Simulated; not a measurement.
# Ru/BeO/Ir: conductance for both polarities, part 2 of 6

Wanted: the change of resistance of Ru/BeO/Ir with the barrier's polarity. The lower electrode is Ru hcp(0001), the upper one Ir fcc(111); the barrier is BeO wurtzite(0001) (whole bilayers). In the first transport cell, after relaxation, the nearest pair of electrode and barrier is Ru–O at 2.14 Å, along the normal, at the lower face and Ir–Be at 2.51 Å, along the normal, at the upper one. All share a net of side 2.71 Å, which strains the lower electrode by -0.4 %, the upper one by -1.0 % and the barrier by +0.0 %, against typed lattice constants near PBE's. The first steps treat the bulk electrodes alone.

PBE DFT, plane waves, PAW files (the session's first sound run).

So far. Step 3 (The strained electrode, 3 atoms, electrode Ir fcc(111)): Little changed from the start: no atom moved by 0.005 Å and no cell edge by 0.1 %.

### Step 4. Relaxing the interfaces, polarity O face on the lower electrode

System of this step: Ru/BeO/Ir. The cell holds 16 atoms: 4 Ru, 4 O, 4 Be and 4 Ir. Cell: a = 2.710 Å, b = 2.710 Å, c = 40.931 Å, α = 90.0°, β = 90.0°, γ = 120.0°. Vacuum lies along c.

The starting distances are typed guesses, too rough for a quantity that is exponential in distance. A short slab in vacuum serves: only the barrier and the layers next to it are taken over, and later cells can add or drop layers in the barrier's middle. The dipole correction removes the field that unlike faces would set up across the vacuum.

input.yaml reads:

```yaml
crystal:
  lattice:
    - [2.71, 0.0, 0.0]
    - [-1.355, 2.3469288443, 0.0]
    - [0.0, 0.0, 40.9312408827]
  atoms:
    - { symbol: Ru, position: [0.0, 0.0, 0.1954497305] }
    - { symbol: Ru, position: [0.33333333, 0.66666667, 0.2479895552] }
    - { symbol: Ru, position: [0.0, 0.0, 0.3005293799] }
    - { symbol: Ru, position: [0.33333333, 0.66666667, 0.3530692046] }
    - { symbol: O, position: [0.33333333, 0.66666667, 0.406084944] }
    - { symbol: Be, position: [0.66666667, 0.33333333, 0.4193071183] }
    - { symbol: O, position: [0.66666667, 0.33333333, 0.4598336199] }
    - { symbol: Be, position: [0.33333333, 0.66666667, 0.4730557942] }
    - { symbol: O, position: [0.33333333, 0.66666667, 0.5135822958] }
    - { symbol: Be, position: [0.66666667, 0.33333333, 0.5268044701] }
    - { symbol: O, position: [0.66666667, 0.33333333, 0.5673309717] }
    - { symbol: Be, position: [0.33333333, 0.66666667, 0.5805531459] }
    - { symbol: Ir, position: [0.33333333, 0.66666667, 0.6396766894] }
    - { symbol: Ir, position: [0.66666667, 0.33333333, 0.6946345494] }
    - { symbol: Ir, position: [0.0, 0.0, 0.7495924095] }
    - { symbol: Ir, position: [0.33333333, 0.66666667, 0.8045502695] }
kpoints:
  mp_grid: { grid: [12, 12, 1] }
scf:
  occupations: { method: fermi_dirac, width: 0.1 }
  max_iter: 150
hamiltonian:
  xc: pbe
efield:
  axis: 3
  dipole_correction: true
relax:
  f_tol: 0.04
  max_steps: 90
output:
  forces: true
```

Launch:

```console
$ dft run input.yaml --threads 4 --pin off --max-ram 12288MiB --backend cpu --events-out ev --progress --plain --runs-dir out
```

Numbers of over 12 decimals in the logs are rounded to 6 here.

Log:

```text
[...]
Crystal: 16 atoms, lattice volume = 260.330 Å³
Basis set: ecut = 420 eV, 5147 PW (Γ), exchange–correlation on 40×40×576 points (8 copies of the dense FFT grid, shifted against one another)
Bands: 99, of which v1, the nominal top of the filled ones, is band 82 counted from 1 (81 counted from 0)
Symmetry: 6 space group operations
[...]
k-points: 19 of 144 (time reversal used)
[...]
SCF iter   1: F=—  HF=-73906.899391 eV  |F-HF|=—  |Δ(HF+E_count)|=         —  Δρ=5.42e-2  dr2=7.11e2  ethr=1.77e-3  p=-0.072 e·Å  D=-5.04e-2 V/Å  ΔV_dip=2.06 eV  dr2_dipole=9.59e2  V_vac-E_F(+/−)=6.26/4.19 eV  ⟨swp⟩=7.8  Hψ=8477  notcnv=0  defer=27
efield: sawtooth ramp at fractional position 0.9500 (placed from the atoms, in the widest stretch of the axis that holds none; the zero of the levels goes with the place), width 0.1000; the density the first Hamiltonian is built on has a dipole p = -0.072 e·Å; the dipole correction subtracts the counter field D = -5.04e-2 V/Å, which shifts the + side's vacuum level by +2.06 eV against the − side's; the planar-averaged density in the ramp window peaks in size at 1.2e-4 e/Å³
[...]
SCF iter   2: F=—  HF=-73904.947142 eV  |F-HF|=—  |Δ(HF+E_count)|=    1.95e0  Δρ=1.16e-2  dr2=2.28e0  ethr=1.77e-3  p=-0.020 e·Å  D=-1.39e-2 V/Å  ΔV_dip=0.57 eV  dr2_dipole=9.86e-1  V_vac-E_F(+/−)=5.43/4.86 eV  ⟨swp⟩=3.0  Hψ=2807  notcnv=0  defer=40
[...]
SCF iter   7: F=-73904.907893 eV  HF=-73904.907923 eV  |F-HF|=3.00e-5  |Δ(HF+E_count)|=   4.85e-6  Δρ=6.34e-5  dr2=2.94e-5  ethr=2.44e-8  p=-0.018 e·Å  D=-1.27e-2 V/Å  ΔV_dip=0.52 eV  dr2_dipole=8.88e-6  V_vac-E_F(+/−)=5.53/5.01 eV  ⟨swp⟩=4.0  Hψ=8206  notcnv=0
SCF 1 converged in 7 iterations: F = -73904.907893 eV  dr2 = 2.94e-5
[...]
relax step   1: F+E_penalty+E_count = -73904.90789296 eV  Δ(F+E_penalty+E_count) = +0.000e0 eV  max|allowed force component| = 7.652e-1 eV/Å  Δτ_max = 0.0000 Å  (7 SCF iters, dr2 threshold 4.00e-5 eV, accepted)
[...]
SCF iter   1: F=—  HF=-73905.098335 eV  |F-HF|=—  |Δ(HF+E_count)|=         —  Δρ=1.56e-2  dr2=5.41e0  ethr=3.10e-3  p=-0.018 e·Å  D=-1.27e-2 V/Å  ΔV_dip=0.52 eV  dr2_dipole=3.43e-1  V_vac-E_F(+/−)=5.48/4.96 eV  ⟨swp⟩=5.4  Hψ=4517  notcnv=0  defer=34
efield: sawtooth ramp at fractional position 0.9500 (handed on by an earlier solve), width 0.1000; the density the first Hamiltonian is built on has a dipole p = -0.018 e·Å; the dipole correction subtracts the counter field D = -1.27e-2 V/Å, which shifts the + side's vacuum level by +0.52 eV against the − side's; the planar-averaged density in the ramp window peaks in size at 4.9e-6 e/Å³
[...]
SCF iter   2: F=—  HF=-73905.008834 eV  |F-HF|=—  |Δ(HF+E_count)|=   8.95e-2  Δρ=6.24e-3  dr2=1.91e-1  ethr=3.10e-3  p=-0.015 e·Å  D=-1.06e-2 V/Å  ΔV_dip=0.44 eV  dr2_dipole=9.92e-10  V_vac-E_F(+/−)=5.34/4.91 eV  ⟨swp⟩=2.0  Hψ=2328  notcnv=0  defer=38
[...]
SCF iter   7: F=-73904.965582 eV  HF=-73904.965589 eV  |F-HF|=6.94e-6  |Δ(HF+E_count)|=   1.56e-5  Δρ=3.48e-5  dr2=1.02e-5  ethr=2.23e-8  p=-0.019 e·Å  D=-1.29e-2 V/Å  ΔV_dip=0.53 eV  dr2_dipole=2.13e-8  V_vac-E_F(+/−)=5.47/4.94 eV  ⟨swp⟩=3.9  Hψ=8336  notcnv=0
SCF 2 converged in 7 iterations: F = -73904.965582 eV  dr2 = 1.02e-5
relax step   2: F+E_penalty+E_count = -73904.96558201 eV  Δ(F+E_penalty+E_count) = -5.769e-2 eV  max|allowed force component| = 8.724e-1 eV/Å  Δτ_max = 0.1941 Å  (7 SCF iters, dr2 threshold 3.66e-5 eV, accepted)
SCF iter   1: F=—  HF=-73905.024980 eV  |F-HF|=—  |Δ(HF+E_count)|=         —  Δρ=4.49e-3  dr2=8.27e-1  ethr=2.80e-3  p=-0.019 e·Å  D=-1.29e-2 V/Å  ΔV_dip=0.53 eV  dr2_dipole=7.81e-1  V_vac-E_F(+/−)=5.49/4.96 eV  ⟨swp⟩=3.8  Hψ=3294  notcnv=0  defer=41
[...]
SCF iter   5: F=-73905.016657 eV  HF=-73905.016674 eV  |F-HF|=1.77e-5  |Δ(HF+E_count)|=   1.76e-5  Δρ=7.55e-5  dr2=3.34e-5  ethr=2.90e-8  p=-0.019 e·Å  D=-1.33e-2 V/Å  ΔV_dip=0.54 eV  dr2_dipole=7.93e-7  V_vac-E_F(+/−)=5.51/4.96 eV  ⟨swp⟩=3.8  Hψ=9099  notcnv=0
SCF 3 converged in 5 iterations: F = -73905.016657 eV  dr2 = 3.34e-5
relax step   3: F+E_penalty+E_count = -73905.01665654 eV  Δ(F+E_penalty+E_count) = -5.107e-2 eV  max|allowed force component| = 2.130e-1 eV/Å  Δτ_max = 0.0590 Å  (5 SCF iters, dr2 threshold 4.76e-5 eV, accepted)
[...]
relax step   4: F+E_penalty+E_count = -73905.02189520 eV  Δ(F+E_penalty+E_count) = -5.239e-3 eV  max|allowed force component| = 4.510e-2 eV/Å  Δτ_max = 0.0137 Å  (6 SCF iters, dr2 threshold 2.83e-6 eV, accepted)
[...]
relax step   5: F+E_penalty+E_count = -73905.02211047 eV  Δ(F+E_penalty+E_count) = -2.153e-4 eV  max|allowed force component| = 5.132e-2 eV/Å  Δτ_max = 0.0060 Å  (7 SCF iters, accepted)
SCF iter   1: F=—  HF=-73905.021774 eV  |F-HF|=—  |Δ(HF+E_count)|=         —  Δρ=2.05e-4  dr2=7.24e-4  ethr=2.03e-5  p=-0.019 e·Å  D=-1.34e-2 V/Å  ΔV_dip=0.55 eV  dr2_dipole=3.78e-4  V_vac-E_F(+/−)=5.51/4.96 eV  ⟨swp⟩=2.1  Hψ=2652  notcnv=0  defer=43
[...]
SCF iter   5: F=-73905.022235 eV  HF=-73905.022235 eV  |F-HF|=1.09e-8  |Δ(HF+E_count)|=   1.34e-7  Δρ=5.21e-6  dr2=8.45e-8  ethr=6.10e-11  p=-0.019 e·Å  D=-1.34e-2 V/Å  ΔV_dip=0.55 eV  dr2_dipole=6.02e-9  V_vac-E_F(+/−)=5.51/4.96 eV  ⟨swp⟩=4.4  Hψ=8735  notcnv=0
SCF 6 converged in 5 iterations: F = -73905.022235 eV  dr2 = 8.45e-8
relax step   6: F+E_penalty+E_count = -73905.02223459 eV  Δ(F+E_penalty+E_count) = -1.241e-4 eV  max|allowed force component| = 2.116e-2 eV/Å  Δτ_max = 0.0029 Å  (5 SCF iters, accepted)
SCF converged after 5 iterations
Free energy (F): -73905.022235 eV
[...]
Internal energy: -73904.727162 eV  (E = F + TS)
E sigma→0 (E₀):  -73904.874698 eV
Entropy (-TS):   -0.295073 eV (-18.442 meV/atom)
Fermi energy:    10.481070 eV
Dipole field:    D = -0.013493 V/Å  (p = -0.019412 e·Å, saw-weighted, corrected)
Work function:   Φ+ = 5.5115 eV   Φ− = 4.9592 eV
Levels:          The Fermi level and band energies are counted from a zero that moves with the ramp; work functions are not
[...]
--- Forces (eV/Å), atoms counted from 1 ---
  atom   1  Ru    -0.00000000    -0.00000000     0.00113947
  atom   2  Ru     0.00000000    -0.00000000     0.00051878
  atom   3  Ru     0.00000000     0.00000000    -0.00050282
  atom   4  Ru     0.00000000    -0.00000000    -0.00199314
  atom   5  O      0.00000000     0.00000000    -0.00544468
  atom   6  Be     0.00000000     0.00000000     0.00708695
  atom   7  O      0.00000000    -0.00000000    -0.00669539
  atom   8  Be     0.00000000    -0.00000000     0.00494441
  atom   9  O     -0.00000000     0.00000000    -0.00288068
  atom  10  Be    -0.00000000     0.00000000    -0.00342895
  atom  11  O      0.00000000    -0.00000000     0.02117002
  atom  12  Be     0.00000000    -0.00000000    -0.00753130
  atom  13  Ir     0.00000000     0.00000000    -0.00535047
  atom  14  Ir    -0.00000000     0.00000000    -0.00045210
  atom  15  Ir     0.00000000    -0.00000000     0.00133774
  atom  16  Ir     0.00000000    -0.00000000    -0.00176876
  max |Σ_I F_I| component: 1.49e-4 eV/Å
--- Relaxed structure (6 steps of the walk, 6 accepted, 0 SCFs on fresh bases) ---
  F+E_penalty+E_count = -73905.02223459 eV   max|allowed force component| = 2.116e-2 eV/Å
  atoms:
    - { symbol: Ru, position: [1.1564823207644573e-17, -4.85722573273506e-17, 0.199151] }
    - { symbol: Ru, position: [0.333333, 0.666667, 0.250130] }
    - { symbol: Ru, position: [1.1564823207644573e-17, -4.85722573273506e-17, 0.302996] }
    - { symbol: Ru, position: [0.333333, 0.666667, 0.353362] }
    - { symbol: O, position: [0.333333, 0.666667, 0.405634] }
    - { symbol: Be, position: [0.666667, 0.333333, 0.417543] }
    - { symbol: O, position: [0.666667, 0.333333, 0.458819] }
    - { symbol: Be, position: [0.333333, 0.666667, 0.471581] }
    - { symbol: O, position: [0.333333, 0.666667, 0.512626] }
    - { symbol: Be, position: [0.666667, 0.333333, 0.525386] }
    - { symbol: O, position: [0.666667, 0.333333, 0.566530] }
    - { symbol: Be, position: [0.333333, 0.666667, 0.579286] }
    - { symbol: Ir, position: [0.333333, 0.666667, 0.640581] }
    - { symbol: Ir, position: [0.666667, 0.333333, 0.695121] }
    - { symbol: Ir, position: [1.1564823207644573e-17, -4.85722573273506e-17, 0.749806] }
    - { symbol: Ir, position: [0.333333, 0.666667, 0.803491] }
```

It took 58 s on 4 threads of Arm Neoverse V1, shared host; peak memory 1.1 GiB.

This run has no spin polarisation, although Ir and Ru can carry a moment.

Relaxation path:

```csv
step,energy less that of the first step (eV),largest force component (eV/Å)
1,0.0000,0.7652
2,-0.0577,0.8724
3,-0.1088,0.2130
4,-0.1140,0.0451
5,-0.1142,0.0513
6,-0.1143,0.0212
```

The run keeps the 6 symmetry operations that it works with, so distortions that break them were not tested.

The atoms that moved most (Å):

```csv
atom,dx,dy,dz,length
Ru1,0.000,0.000,0.151,0.151
Ru3,0.000,0.000,0.101,0.101
Ru2,0.000,0.000,0.088,0.088
Be6,0.000,0.000,-0.072,0.072
Be8,0.000,0.000,-0.060,0.060
Be10,0.000,0.000,-0.058,0.058
Be12,0.000,0.000,-0.052,0.052
Ir16,0.000,0.000,-0.043,0.043
```

Numbers from this step:

```
free energy               : -73905.0222 eV
Fermi energy              : 10.48 eV
work function, upper face : 5.512 eV
work function, lower face : 4.959 eV
dipole moment             : -0.01941 e·Å
dipole field              : -0.01349 V/Å
```

The largest force component on a free atom ends at 0.021 eV/Å. The work functions of the outer faces are 4.96 and 5.51 eV.

[end of part 2 of 6]

[Logs are printed without paths, hosts, clocks, repeated set-up lines and the standing remarks that a program may print on its own settings, such as how far it seeks lower states.]

[Hosts, paths, dates, database ids (printed as entryN), source tags and the programs' standing remarks are cut or masked in the printed files.]
